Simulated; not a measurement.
# InGa2As2P (zincblende [001] superlattice): the gap up the ladder of methods

Wanted: a ladder of band gaps for InGa2As2P (zincblende [001] superlattice), from density functionals to G0W0.

Program: an electronic-structure code. Level of theory: density functionals, hybrids and G0W0, plane waves, PAW. Results are calculated unless marked as measured.

Report form: the programs' logs are mostly left out.

In doubt: masses and optical values from hybrid runs of this build are listed as unsure (step 6), which bears on the screening that GW takes from such a start.

## 1. The starting structure

The cell holds 12 atoms: 2 In, 2 P, 4 Ga and 4 As. Cell: a = 4.054 Å, b = 4.047 Å, c = 17.222 Å, α = 90.0°, β = 90.0°, γ = 90.0°. It derives from InP. Regions: InP, 4 atoms (2 In and 2 P); GaAs, 8 atoms (4 Ga and 4 As). The structure's axis is c.

Structure file:

```cif
data_structure
_symmetry_space_group_name_H-M 'P 1'
_symmetry_Int_Tables_number 1
_cell_length_a 4.0538
_cell_length_b 4.0469
_cell_length_c 17.2225
_cell_angle_alpha 90.000
_cell_angle_beta 90.000
_cell_angle_gamma 90.000
_cell_volume 282.55
loop_
_atom_site_label
_atom_site_type_symbol
_atom_site_fract_x
_atom_site_fract_y
_atom_site_fract_z
_atom_site_occupancy
In1 In 0.00000 0.00000 0.04843 1
P2 P 0.50000 0.00000 0.13595 1
In3 In 0.50000 0.50000 0.22381 1
P4 P 0.00000 0.50000 0.31214 1
Ga5 Ga 0.00000 0.00000 0.38679 1
As6 As 0.50000 0.00000 0.46780 1
Ga7 Ga 0.50000 0.50000 0.54892 1
As8 As 0.00000 0.50000 0.62997 1
Ga9 Ga 0.00000 0.00000 0.71126 1
As10 As 0.50000 0.00000 0.79230 1
Ga11 Ga 0.50000 0.50000 0.87374 1
As12 As 0.00000 0.50000 0.95390 1
```

The structure was relaxed with PBEsol. The runs that relaxed it are not among those shown.

The logs state that the PAW files were generated under PBE.

## 2. PBEsol on the 6×6×2 mesh

Levels along a band path and on the mesh show where this functional puts the band edges.

This step: DFT, PBEsol, plane waves, PAW; PAW set soft_1.

input.yaml

```yaml
crystal:
  lattice:
    - [4.0538311989, 0.0, 0.0]
    - [0.0, 4.0469425135, 0.0]
    - [0.0, 0.0, 17.2224778449]
  atoms:
    - { symbol: In, position: [0.0, 0.0, 0.0484325628] }
    - { symbol: P, position: [0.5, 0.0, 0.1359450208] }
    - { symbol: In, position: [0.5, 0.5, 0.2238114049] }
    - { symbol: P, position: [0.0, 0.5, 0.3121398868] }
    - { symbol: Ga, position: [0.0, 0.0, 0.3867918789] }
    - { symbol: As, position: [0.5, 0.0, 0.4678000938] }
    - { symbol: Ga, position: [0.5, 0.5, 0.5489188677] }
    - { symbol: As, position: [0.0, 0.5, 0.6299707883] }
    - { symbol: Ga, position: [0.0, 0.0, 0.7112555819] }
    - { symbol: As, position: [0.5, 0.0, 0.7923020257] }
    - { symbol: Ga, position: [0.5, 0.5, 0.8737366578] }
    - { symbol: As, position: [0.0, 0.5, 0.9539022846] }
kpoints:
  mp_grid: { grid: [6, 6, 2] }
  band_path:
    path:
      - [[0.0, 0.0, 0.0], [0.5, 0.0, 0.0], [0.5, 0.5, 0.0], [0.0, 0.5, 0.0], [0.0, 0.0, 0.0], [0.0, 0.0, 0.5], [0.5, 0.0, 0.5], [0.5, 0.5, 0.5], [0.0, 0.5, 0.5], [0.0, 0.0, 0.5]]
      - [[0.5, 0.0, 0.0], [0.5, 0.0, 0.5]]
      - [[0.0, 0.5, 0.0], [0.0, 0.5, 0.5]]
      - [[0.5, 0.5, 0.0], [0.5, 0.5, 0.5]]
    npoints: 10
hamiltonian:
  xc: pbesol
  pseudopotentials: { kind: paw, paw: { folder: soft_1 }, xc_functional: pbe }
scf:
  occupations: { method: fermi_dirac, width: 0.02 }
  n_extra_bands: 8
output:
  eigenvalues: true
  write_density: true
  write_potential: true
  elf: true
  volumetric_format: npy
```

The run is started by

```console
$ dft run input.yaml --threads 3 --pin off --max-ram 92160MiB --backend cuda --events-out ev --progress --plain --runs-dir out --devices 1 --max-vram 13GiB
```

Run time: 24 s. Hardware: 1 × NVIDIA H100 80GB HBM3 (shared by 6 runs) with 3 threads of AMD EPYC 7R13 (Zen 3), shared host; peak memory 1.2 GiB; 20 s of CPU time.

This step gave:

* filled bands: 74
* gap: 0.3158 eV
* valence top at: Γ
* conduction bottom at: Γ
* least direct gap: 0.3158 eV

Over mesh and path the gap is 0.316 eV, direct, at k = Γ.

## 3. PBEsol+SOC on the 6×6×2 mesh

This run has two-component orbitals with spin-orbit coupling.

This step: DFT, PBEsol with spin-orbit coupling, plane waves, PAW; PAW set soft_1.

Edit input.yaml of step 2 so:

```diff
@@ -22,18 +22,21 @@
     path:
-      - [[0.0, 0.0, 0.0], [0.5, 0.0, 0.0], [0.5, 0.5, 0.0], [0.0, 0.5, 0.0], [0.0, 0.0, 0.0], [0.0, 0.0, 0.5], [0.5, 0.0, 0.5], [0.5, 0.5, 0.5], [0.0, 0.5, 0.5], [0.0, 0.0, 0.5]]
-      - [[0.5, 0.0, 0.0], [0.5, 0.0, 0.5]]
-      - [[0.0, 0.5, 0.0], [0.0, 0.5, 0.5]]
-      - [[0.5, 0.5, 0.0], [0.5, 0.5, 0.5]]
-    npoints: 10
+      - [0.0, 0.0, 0.0]
+      - [0.5, 0.0, 0.0]
+      - [0.5, 0.5, 0.0]
+      - [0.0, 0.5, 0.0]
+      - [0.0, 0.0, 0.5]
+      - [0.5, 0.0, 0.5]
+      - [0.5, 0.5, 0.5]
+      - [0.0, 0.5, 0.5]
+    npoints: 1
 hamiltonian:
   xc: pbesol
-  pseudopotentials: { kind: paw, paw: { folder: soft_1 }, xc_functional: pbe }
+  pseudopotentials: { kind: paw_fr, paw: { folder: soft_1 }, xc_functional: pbe }
 scf:
   occupations: { method: fermi_dirac, width: 0.02 }
-  n_extra_bands: 8
+  n_extra_bands: 16
+magnetization:
+  noncollinear: true
+  spin_orbit: true
 output:
   eigenvalues: true
-  write_density: true
-  write_potential: true
-  elf: true
-  volumetric_format: npy
```

It took 22 s on 1 × NVIDIA H100 80GB HBM3 (shared by 6 runs) with 3 threads; peak memory 1.3 GiB.

This step gave:

* gap: 0.2582 eV
* valence top at: Γ
* conduction bottom at: Γ
* least direct gap: 0.2582 eV

Over mesh and listed points the gap is 0.258 eV, direct, at k = Γ. PBEsol+SOC against PBEsol: 0.258 − 0.316 = −0.058 eV, with the same mesh, set of files (read in its fully relativistic form for the spin-orbit run) and cutoff, and both edges at the same k points. The spin-orbit run sees mesh and listed points alone, so its gap is an upper bound: the coupling can move an edge off these points, the more so as this crystal has no centre of inversion, and the change over the zone, its sign included where it is small, is not known.

## 4. HSE06 on the 4×4×2 mesh

HSE06 mixes in a quarter of exact exchange at short range.

This step: DFT, HSE06, plane waves, PAW; PAW set soft_1.

Edit input.yaml of step 3 so:

```diff
@@ -19,3 +19,3 @@
 kpoints:
-  mp_grid: { grid: [6, 6, 2] }
+  mp_grid: { grid: [4, 4, 2] }
   band_path:
@@ -32,11 +32,12 @@
 hamiltonian:
-  xc: pbesol
-  pseudopotentials: { kind: paw_fr, paw: { folder: soft_1 }, xc_functional: pbe }
+  xc: hse06
+  pseudopotentials: { kind: paw, paw: { folder: soft_1 } }
 scf:
-  occupations: { method: fermi_dirac, width: 0.02 }
-  n_extra_bands: 16
-magnetization:
-  noncollinear: true
-  spin_orbit: true
+  occupations: { method: fixed }
+  n_extra_bands: 8
 output:
   eigenvalues: true
+  write_density: true
+  write_potential: true
+  elf: true
+  volumetric_format: npy
```

Elapsed: 90 s, on 1 × NVIDIA H100 80GB HBM3 (shared by 6 runs) with 3 threads; peak memory 2.1 GiB.

Numbers from this step:

| Quantity | Value |
| --- | --- |
| gap | 1.239 eV |
| valence top at | Γ |
| conduction bottom at | Γ |
| least direct gap | 1.239 eV |
| exact-exchange fraction | 0.25 |

Over mesh and listed points the gap is 1.239 eV, direct, at k = Γ. HSE06 against PBEsol: 1.239 − 0.316 = +0.923 eV. The runs also differ in mesh (6×6×2 and 4×4×2), so how much of this comes from the functional alone is not known. The program's warnings for this run: metallic iterate.

## 5. G0W0@PBEsol, 4×4×2 mesh, 1178 empty bands, screening to 150 eV, PAW set soft_1 files

G0W0 replaces the xc potential by a self-energy built once from the orbitals of the start. Levels are corrected in the window of bands that the input names, at points of the mesh.

This step: G0W0 on PBEsol, plane waves, PAW; PAW set soft_1.

Edit input.yaml of step 4 so:

```diff
@@ -20,24 +20,12 @@
   mp_grid: { grid: [4, 4, 2] }
-  band_path:
-    path:
-      - [0.0, 0.0, 0.0]
-      - [0.5, 0.0, 0.0]
-      - [0.5, 0.5, 0.0]
-      - [0.0, 0.5, 0.0]
-      - [0.0, 0.0, 0.5]
-      - [0.5, 0.0, 0.5]
-      - [0.5, 0.5, 0.5]
-      - [0.0, 0.5, 0.5]
-    npoints: 1
 hamiltonian:
-  xc: hse06
-  pseudopotentials: { kind: paw, paw: { folder: soft_1 } }
+  xc: pbesol
+  pseudopotentials: { kind: paw, paw: { folder: soft_1 }, xc_functional: pbe }
 scf:
   occupations: { method: fixed }
-  n_extra_bands: 8
-output:
-  eigenvalues: true
-  write_density: true
-  write_potential: true
-  elf: true
-  volumetric_format: npy
+gw:
+  n_empty_bands: 1178
+  ecut_chi: 150.0
+  qp_bands: [v4, c4]
+  qp_kpoints: band_edges
+  screening: { model: contour_deformation }
```

It took 3.5 min on 1 × NVIDIA H100 80GB HBM3 (shared by 6 runs) with 3 threads; peak memory 7.4 GiB.

Numbers from this step:

```
bands summed                                    : 1252
RPA ε∞ on this mesh (eigenvalues)               : 53.56, 79.03, 143.3
plane waves in the screening matrix             : 1147
G0W0 gap over the corrected points              : 0.9762 eV
k of the valence top                            : 0, 0, 0
k of the conduction bottom                      : 0, 0, 0
starting gap on the mesh                        : 0.3084 eV
Z at the valence top                            : 0.7428
Z at the conduction bottom                      : 0.7582
least direct G0W0 gap over the corrected points : 0.9762 eV
```

Over 11 of 18 irreducible mesh points the G0W0 gap is 0.976 eV, direct, at k = Γ. The PBEsol gap of this run on the mesh is 0.308 eV. The two states that bound the G0W0 gap lie that far apart at the start, so the correction of the gap is 0.976 − 0.308 = +0.668 eV.

## 6. G0W0@HSE06, 4×4×2 mesh, 547 empty bands, screening to 90 eV, PAW set soft_1 files

This step: G0W0 on HSE06, plane waves, PAW; PAW set soft_1.

Edit input.yaml of step 5 so:

```diff
@@ -21,4 +21,4 @@
 hamiltonian:
-  xc: pbesol
-  pseudopotentials: { kind: paw, paw: { folder: soft_1 }, xc_functional: pbe }
+  xc: hse06
+  pseudopotentials: { kind: paw, paw: { folder: soft_1 } }
 scf:
@@ -26,4 +26,4 @@
 gw:
-  n_empty_bands: 1178
-  ecut_chi: 150.0
+  n_empty_bands: 547
+  ecut_chi: 90
   qp_bands: [v4, c4]
```

The job ended after 5.1 min (1 × NVIDIA H100 80GB HBM3 (shared by 6 runs) with 3 threads; peak memory 4.3 GiB).

Numbers from this step:

| Quantity | Value |
| --- | --- |
| bands summed | 621 |
| RPA ε∞ on this mesh (eigenvalues) | 10.29, 12.43, 12.81 |
| plane waves in the screening matrix | 527 |
| G0W0 gap over the corrected points | 1.517 eV |
| k of the valence top | 0, 0, 0 |
| k of the conduction bottom | 0, 0, 0 |
| starting gap on the mesh | 1.239 eV |
| Z at the valence top | 0.7868 |
| Z at the conduction bottom | 0.8003 |
| least direct G0W0 gap over the corrected points | 1.517 eV |

Over 11 of 18 irreducible mesh points the G0W0 gap is 1.517 eV, direct, at k = Γ. The HSE06 gap of this run on the mesh is 1.239 eV. The two states that bound the G0W0 gap lie that far apart at the start, so the correction of the gap is 1.517 − 1.239 = +0.278 eV. G0W0@HSE06 against G0W0@PBEsol with 1252 bands: 1.517 − 0.976 = +0.541 eV. The runs also differ in empty bands (1178 and 547) and screening cutoff (eV) (150.0 and 90), so how much of this comes from the start alone is not known. The program's warnings for this run: metallic iterate.

## 7. The ladder

Each gap is the least one over the points named; times are wall times on shared hosts, not benchmarks. A G0W0 time includes the run's own self-consistent start. Runs with listed points see these and the mesh alone, so an edge that moves elsewhere is missed. Rows marked * are further runs, not shown as steps, whose inputs differ from the G0W0 step on the same start in the columns given; solver thresholds can differ too. Rows marked ? have an edge level that the program doubts.

```tsv
level	mesh	files, cutoff	bands summed, screening	points	gap (eV)	valence top	conduction bottom	least direct gap (eV)	time
PBEsol	6×6×2	soft_1 PAW, 420 eV	-	mesh and path	0.316	Γ	Γ	0.316	24 s
PBEsol+SOC	6×6×2	soft_1 PAW, 420 eV	-	mesh and listed points	0.258	Γ	Γ	0.258	22 s
HSE06	4×4×2	soft_1 PAW, 420 eV	-	mesh and listed points	1.239	Γ	Γ	1.239	90 s
G0W0@PBEsol*?	4×4×2	soft_1 PAW, 420 eV	372, 60 eV	11 of 18 irreducible mesh points	1.006	Γ	Γ	1.006	66 s
G0W0@PBEsol	4×4×2	soft_1 PAW, 420 eV	1252, 150 eV	11 of 18 irreducible mesh points	0.976	Γ	Γ	0.976	3.5 min
G0W0@HSE06	4×4×2	soft_1 PAW, 420 eV	621, 90 eV	11 of 18 irreducible mesh points	1.517	Γ	Γ	1.517	5.1 min
```

## 8. Outcome

```yaml
pbesol_over_mesh_and_path: 0.316 eV
pbesol_soc_over_mesh_and_listed_points: 0.258 eV
hse06_over_mesh_and_listed_points: 1.239 eV
g0w0_pbesol_1252_bands_4x4x2_over_11_of_18_irreducible_mesh_points: 0.976 eV
g0w0_hse06_over_11_of_18_irreducible_mesh_points: 1.517 eV
known_limits: finite bands, screening cutoff and k mesh; no spin-orbit coupling in G0W0; d shells not analysed; large ε∞ on the G0W0 mesh
```

**Reading.** The rows run from 0.258 eV (PBEsol+SOC) to 1.517 eV (G0W0@HSE06). They differ in mesh, bands and screening cutoff of G0W0 and the points over which the gap was sought as well as in level, so only pairs that share these are like for like. PBEsol+SOC against PBEsol: 0.258 − 0.316 = −0.058 eV, with the same mesh, set of files (read in its fully relativistic form for the spin-orbit run) and cutoff, and both edges at the same k points. The spin-orbit run sees mesh and listed points alone, so its gap is an upper bound: the coupling can move an edge off these points, the more so as this crystal has no centre of inversion, and the change over the zone, its sign included where it is small, is not known. G0W0@PBEsol (1252 bands, 4×4×2) moves the gap of its own start on the mesh by 0.976 − 0.308 = +0.668 eV, between the same two levels. Both edges that PBEsol shows over mesh and path lie at k points where levels were corrected. Levels at other points were not corrected, so a lower G0W0 gap elsewhere in the zone is not ruled out. G0W0@HSE06 moves the gap of its own start on the mesh by 1.517 − 1.239 = +0.278 eV, between the same two levels. Both edges that HSE06 shows over mesh and listed points lie at k points where levels were corrected. Levels at other points were not corrected, so a lower G0W0 gap elsewhere in the zone is not ruled out. What spin-orbit coupling does to the G0W0 levels was not computed, so no sum with the G0W0 gap is formed. For G0W0@PBEsol: from 372 bands and 60 eV to 1252 bands and 150 eV the gap moves by 0.976 − 1.006 = −0.030 eV; bands and screening cutoff rise together, so their parts are not told apart. Two runs can't test a law of convergence, so the limit is not known. The other G0W0 rows are shown at one basis each (621 bands), so their distance from the limit is not known here. For G0W0@HSE06: the program's warnings for this run: metallic iterate. The G0W0 runs are scalar-relativistic. One-shot GW is known to converge slowly in bands for compounds with shallow d shells. The cell holds Ga and In; the filling of the d shell and its place against the gap were not analysed here. The largest eigenvalue of the RPA ε∞ is large: 143 in G0W0@PBEsol (4×4×2, 1252 bands) and 143 in G0W0@PBEsol (4×4×2, 372 bands). A coarse mesh can overstate it where a direct gap is narrow; the runs shown don't test that. No pair of G0W0 runs that differ in the mesh alone is shown (4×4×2 is a supercell whose nearest images lie 16 Å apart), so the error from the mesh is not known here. G0W0 is shown with one set of atomic data (soft_1 PAW), so the error from the files is not known here.

[Paths, hosts, dates, memory and timing lines, banners, echoed tables and standing remarks are left out of the program output.]

[Logs are printed without paths, hosts, clocks, repeated set-up lines and the standing remarks that a program may print on its own settings, such as how far it seeks lower states.]

[Runs of the session that timed out or met a known fault of the program may be left out.]

[Cells called generated may have been cut or substituted from an entry of the Crystallography Open Database or the Materials Project.]

[Hosts, paths, dates, database ids (printed as entryN), source tags and the programs' standing remarks are cut or masked in the printed files.]

[Where an RPA ε∞ is given, it is that of the G0W0 mesh and is not shown converged in it. Names of k-points follow the symmetry that the program found, which can be lower than the space group named. Band edges on a path are those of the sampled points; other points can move an edge, and change direct to indirect where valleys lie close.]

[Hybrid gaps are those of their k-mesh and are not shown converged in it.]
